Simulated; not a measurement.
# Ta2N monolayer: phonon inputs changed, part 2 of 2

Which inputs matter for the phonons of Ta2N monolayer, and which break the run?

DFT PBE, scalar-relativistic, plane waves, PAW.

So far, highest frequency on the path or at a solved wavevector (cm⁻¹): step 3 (phonons on a q mesh) 563.

## (5) Test: Fermi-Dirac smearing 0.025 eV

The change under test: Fermi-Dirac smearing 0.025 eV. Smearing changes how the states near the Fermi level or the gap screen a displacement. Against the base run the input also has a 2×2×1 q mesh.

File input.yaml:

```yaml
crystal:
  lattice:
    - [3.0925915406, 0.0, 0.0]
    - [-1.5462957703, 2.6782628377, 0.0]
    - [0.0, 0.0, 28.6]
  atoms:
    - { symbol: "N", position: [0.0, 0.0, 0.3496503497] }
    - { symbol: Ta, position: [0.3333333333, 0.6666666667, 0.3905031094] }
    - { symbol: Ta, position: [0.6666666667, 0.3333333333, 0.30879759] }
  periodic: [true, true, false]
kpoints:
  mp_grid: { grid: [18, 18, 1] }
hamiltonian:
  xc: pbe
scf:
  occupations: { method: fermi_dirac, width: 0.025 }
output:
  eigenvalues: true
phonons:
  method: dfpt
  qmesh: [2, 2, 1]
  temperatures: { t_max: 1000, t_step: 50 }
  qpath:
    path:
      - [0.0, 0.0, 0.0]
      - [0.5, 0.0, 0.0]
      - [0.33333333, 0.33333333, 0.0]
      - [0.0, 0.0, 0.0]
    npoints: 10
```

On the command line:

```
> dft run input.yaml --threads 4 --pin off --max-ram 14336MiB --backend cpu --events-out ev --progress --plain --runs-dir out
```

Numbers of over 12 decimals in the logs are rounded to 6 here.

What it wrote:

```text
[...]
Crystal: 3 atoms, lattice volume = 236.887 Å³
Basis set: ecut = 420 eV, 4607 PW (Γ), exchange–correlation on 48×48×384 points (8 copies of the dense FFT grid, shifted against one another)
Bands: 20, of which v1, the nominal top of the filled ones, is band 16 counted from 1 (15 counted from 0)
Symmetry: 12 space group operations
k-points: 37 of 324 (irreducible under 6 space group operations, time reversal used)
[...]
SCF iter   1: F=—  HF=-20247.849303 eV  |F-HF|=—  |Δ(HF+E_count)|=         —  Δρ=5.64e-3  dr2=6.26e-2  ethr=1.77e-3  ⟨swp⟩=13.2  Hψ=6198  notcnv=0
[...]
SCF iter  10: F=-20247.840654 eV  HF=-20247.840654 eV  |F-HF|=1.46e-11  |Δ(HF+E_count)|=  3.64e-12  Δρ=1.05e-8  dr2=2.90e-13  ethr=1.00e-12  ⟨swp⟩=13.8  Hψ=5729  notcnv=0
SCF 1 converged in 10 iterations: F = -20247.840654 eV  dr2 = 2.90e-13
[...]
SCF converged after 10 iterations
Free energy (F): -20247.840654 eV
[...]
Internal energy: -20247.837014 eV  (E = F + TS)
E sigma→0 (E₀):  -20247.838834 eV
Entropy (-TS):   -0.003640 eV (-1.213 meV/atom)
Fermi energy:    -4.783908 eV
[...]
--- Band table (eV; the first three rows and the last of 37) ---
  k-point 0: bands = [... 12 lower, -7.5183, -5.8275, -5.6068, -5.4283, -5.4283, -3.4295, -3.3688, -3.3688]
  k-point 1: bands = [... 12 lower, -7.3941, -5.9530, -5.5917, -5.5376, -5.3585, -3.8072, -3.4233, -2.8531]
  k-point 2: bands = [... 12 lower, -7.1036, -6.2677, -5.9336, -5.3951, -5.1574, -3.9020, -3.4732, -2.8917]
  k-point 36: bands = [... 12 lower, -6.2257, -6.2257, -6.2116, -4.5020, -3.3285, -3.3285, -1.6291, -1.6291]
[...]
ASR residual: 1.091e-4 → 0.000e0 eV/Å²; symmetrization residual: 5.244e-6 eV/Å²
[...]
ASR residual per site (eV/Å²): 2.38e-5 1.09e-4 1.08e-4
  Γ frequencies (cm⁻¹): 0.00 0.00 0.00 116.01 116.01 175.41 516.29 516.29 562.49
--- Phonons (arbitrary-q DFPT): 2 irreducible q on the 2×2×1 mesh ---
[...]
interpolated dispersion: 31 rows × 9 modes
[...]
zero-point energy: 0.139211 eV/cell   skipped modes (ω ≤ 0): 3   left out of the sums: 5.79e-4 of the cell's modes: C_V's classical limit lies that fraction below 3 k_B per atom; for a crystal, a wire or a layer, F and S can be off by more, and a phonons.interpolated_qmesh denser along its periods is the remedy for the sampling
```

The job ended after 3.2 min (4 threads of Arm Neoverse V1, shared host; peak memory 1.4 GiB; 13 min of CPU time).

This step gave:

```yaml
sum_rule_residual_before_enforcement: 1.09e-4 eV/Å²
lowest_frequency_on_the_path: 0 cm⁻¹
highest_frequency_on_the_path_or_at_a_solved_wavevector: 562.5 cm⁻¹
mean_frequency: 249.6 cm⁻¹
highest_optical_mode_at_the_zone_centre_no_lo_to_term: 562.5 cm⁻¹
lowest_optical_zone_centre_mode: 116.0 cm⁻¹
lowest_mode_on_the_q_mesh_acoustic_modes_at_gamma_apart: 86.52 cm⁻¹
edges_of_the_widest_gap_between_branches_on_path_and_mesh: 183.6, 479.2 cm⁻¹
```

Frequencies (cm⁻¹) solved at each irreducible wavevector; negative means imaginary. Frequencies by wavevector, by row:

```
q in reciprocal lattice units  star  mode 1  mode 2  mode 3  mode 4  mode 5  mode 6  mode 7  mode 8  mode 9
                        0 0 0     1       0       0       0     116     116   175.4   516.3   516.3   562.5
                     0 -0.5 0     3    86.5   105.6   109.8   122.6   127.6   183.6   479.2   519.6     547
```

Patterns of degenerate modes are one choice out of their space. The modes at Γ (shares of kinetic energy by element, %):

```
mode  frequency (cm⁻¹)  symmetry  N %  Ta %
   1               0.0  acoustic    4    96
   2               0.0  acoustic    4    96
   3               0.0  acoustic    4    96
   4             116.0        Eg    0   100
   5             116.0        Eg    0   100
   6             175.4       A1g    0   100
   7             516.3        Eu   96     4
   8             516.3        Eu   96     4
   9             562.5       A2u   96     4
```

With Fermi-Dirac smearing 0.025 eV the modes at Γ move by up to 3.6 cm⁻¹.

## (6) Test: spin polarisation on

The change under test: spin polarisation on. A non-magnetic cell should fall back to the same result. Against the base run the input also has no q mesh and Gaussian smearing of 0.05 eV.

File input.yaml:

```yaml
crystal:
  lattice:
    - [3.0925915406, 0.0, 0.0]
    - [-1.5462957703, 2.6782628377, 0.0]
    - [0.0, 0.0, 28.6]
  atoms:
    - { symbol: "N", position: [0.0, 0.0, 0.3496503497], spin: 1.0 }
    - { symbol: Ta, position: [0.3333333333, 0.6666666667, 0.3905031094] }
    - { symbol: Ta, position: [0.6666666667, 0.3333333333, 0.30879759] }
  periodic: [true, true, false]
kpoints:
  mp_grid: { grid: [18, 18, 1] }
hamiltonian:
  xc: pbe
scf:
  occupations: { method: gaussian, width: 0.05 }
output:
  eigenvalues: true
  populations: true
magnetization:
  spin_polarized: true
phonons:
  method: dfpt
```

What it wrote:

```text
[...]
Crystal: 3 atoms, lattice volume = 236.887 Å³
Basis set: ecut = 420 eV, 4607 PW (Γ), exchange–correlation on 48×48×384 points (8 copies of the dense FFT grid, shifted against one another)
Bands: 20, of which v1, the nominal top of the filled ones, is band 16 counted from 1 (15 counted from 0)
Symmetry: 12 space group operations
[...]
k-points: 37 of 324
[...]
Starting moments: Σ|m| = 1 μB on 1 of 3 sites
[...]
SCF 1 converged in 11 iterations: F = -20247.839937 eV  dr2 = 6.15e-11
[...]
k-points: 91 of 324 (irreducible under 2 space group operations, time reversal used)
[...]
Stability of the state it starts from, as read at its close in the collinear treatment: not read negative (Ritz values of 1 − χ₀K, real part plus size of imaginary part, from 0.96 to 0.96, by its mixing steps under the symmetry group of the SCF that read it); its run was given moments
iter 1 solved again at ethr=3.63e-7 eV; its pass at ethr=3.10e-3 eV (dr2=1.12e-4 eV) is discarded
SCF iter   1: F=—  HF=-20247.839813 eV  |F-HF|=—  |Δ(HF+E_count)|=         —  Δρ=3.46e-7 (↑3.46e-7 ↓3.46e-7)  dr2=7.53e-10  dr2_m=0.00e0  M=0.000 μB ∫|m|=0.000 μB  β_m=0.30  ethr=3.63e-7  ⟨swp⟩=7.0  Hψ=24169  notcnv=0
eigensolver tolerance schedule: the retry pair's looser diagonalisation over-reported the residual by 149265.54 of it (diagonalisation noise at an unbounded share of the residual, at the tolerance the schedule requests for it); recorded, not acted on — ethr = c·dr2/N_el stays at c = 1.0e-1
[...]
spin=Collinear: LDOS preconditioning applied to the charge; magnetization (m = ρ↑ − ρ↓) channel mixes plain (no charge-response kernel on spin).
SCF iter   2: F=—  HF=-20247.839937 eV  |F-HF|=—  |Δ(HF+E_count)|=   1.24e-4  Δρ=1.26e-7 (↑1.26e-7 ↓1.26e-7)  dr2=1.53e-10  dr2_m=0.00e0  M=0.000 μB ∫|m|=0.000 μB  β_m=0.27  ethr=2.43e-12  ⟨swp⟩=8.8  Hψ=9585  notcnv=0
[...]
SCF iter   5: F=-20247.839937 eV  HF=-20247.839937 eV  |F-HF|=1.46e-11  |Δ(HF+E_count)|=  2.55e-11  Δρ=1.27e-8 (↑1.27e-8 ↓1.27e-8)  dr2=9.58e-13  dr2_m=0.00e0  M=0.000 μB ∫|m|=0.000 μB  ethr=1.00e-12  ⟨swp⟩=14.8  Hψ=13518  notcnv=0
SCF 2 converged in 5 iterations: F = -20247.839937 eV  dr2 = 9.58e-13
[...]
SCF converged after 5 iterations
Magnetization: 0.0000 μB (15.5000 up, 15.5000 down)
Absolute magnetization: 0.0000 μB (∫|ρ↑−ρ↓|)
[...]
Per-site moments (μB) at R_I (Å): [(0.0, 0.880199), (0.0, 0.880199), (0.0, 0.880199)]
Free energy (F): -20247.839937 eV
[...]
Internal energy: -20247.837440 eV  (E = F + TS)
E sigma→0 (E₀):  -20247.838689 eV
Entropy (-TS):   -0.002496 eV (-0.832 meV/atom)
Fermi energy:    -4.779626 eV
[...]
--- Band table (eV; the first three rows and the last of 182) ---
  k-point 0 ↑: bands = [... 12 lower, -7.5167, -5.8265, -5.6050, -5.4259, -5.4259, -3.4273, -3.3666, -3.3666]
  k-point 1 ↑: bands = [... 12 lower, -7.3925, -5.9517, -5.5897, -5.5356, -5.3561, -3.8051, -3.4211, -2.8509]
  k-point 2 ↑: bands = [... 12 lower, -7.1019, -6.2658, -5.9318, -5.3934, -5.1550, -3.9001, -3.4710, -2.8896]
  k-point 90 ↓: bands = [... 12 lower, -7.2559, -6.3666, -5.7196, -4.7330, -3.1193, -2.9772, -1.8795, -1.5108]
[...]
ASR residual: 4.085e-5 → 0.000e0 eV/Å²; symmetrization residual: 3.813e-6 eV/Å²
[...]
ASR residual per site (eV/Å²): 1.67e-5 4.09e-5 3.66e-5
  Γ frequencies (cm⁻¹): 0.00 0.00 0.00 115.96 115.96 174.84 516.67 516.67 562.65
[...]
--- Löwdin populations: 3 sites ---
  site symbol       q [e]    m [muB]
     0      N      5.6087     0.0000
     1     Ta     12.5588     0.0000
     2     Ta     12.5588     0.0000
  spilling = 0.008829 (of n_electrons = 31.000000)
```

The job ended after 2.2 min (4 threads; peak memory 2.3 GiB; 8.6 min of CPU time).

This step gave:

```yaml
sum_rule_residual_before_enforcement: 4.09e-5 eV/Å²
highest_optical_mode_at_the_zone_centre_no_lo_to_term: 562.6 cm⁻¹
```

Patterns of degenerate modes are one choice out of their space. Modes at Γ, with each element's share of the kinetic energy:

```
mode  frequency (cm⁻¹)  symmetry  N %  Ta %
   1               0.0  acoustic    4    96
   2               0.0  acoustic    4    96
   3               0.0  acoustic    4    96
   4             116.0        Eg    0   100
   5             116.0        Eg    0   100
   6             174.8       A1g    0   100
   7             516.7        Eu   96     4
   8             516.7        Eu   96     4
   9             562.6       A2u   96     4
```

With spin polarisation on the modes at Γ move by up to 3.5 cm⁻¹.

## (7) Summary of results

```
highest optical mode at the zone centre (no LO-TO term), base                          : 563 cm⁻¹
lowest optical zone-centre mode, base                                                  : 112 cm⁻¹
highest optical mode at the zone centre (no LO-TO term), Fermi-Dirac smearing 0.025 eV : 562 cm⁻¹
lowest optical zone-centre mode, Fermi-Dirac smearing 0.025 eV                         : 116 cm⁻¹
highest optical mode at the zone centre (no LO-TO term), spin polarisation on          : 563 cm⁻¹
lowest optical zone-centre mode, spin polarisation on                                  : 116 cm⁻¹
```

In words: Of the tests that ran, the largest move (3.6 cm⁻¹) comes with Fermi-Dirac smearing 0.025 eV. With finite displacements in a 5×5×3 supercell the run was refused at the start: a supercell that doesn't divide the k mesh. With Fermi-Dirac smearing 0.025 eV the modes at Γ move by up to 3.6 cm⁻¹. With spin polarisation on the modes at Γ move by up to 3.5 cm⁻¹. With no gap, or one that is small against the smearing, the frequencies hang on the k mesh and the smearing, most of all near Kohn anomalies. The base run is without spin polarisation, although the cell has an odd electron count. In a sheet or slab the interpolated bending branch near Γ is rough, since the rotational sum rule isn't imposed. Spin-orbit coupling is left out, which can matter for the heavy elements here. A phonon run warned that its eigensolver left some bands unconverged in a pass. The starting cell was built on a prototype and not taken from a measurement. These are harmonic frequencies at zero temperature: anharmonic shifts, linewidths and thermal expansion are left out.

[Logs are printed without paths, hosts, clocks, repeated set-up lines and the standing remarks that a program may print on its own settings, such as how far it seeks lower states.]

[Hosts, paths, dates, database ids (printed as entryN), source tags and the programs' standing remarks are cut or masked in the printed files.]
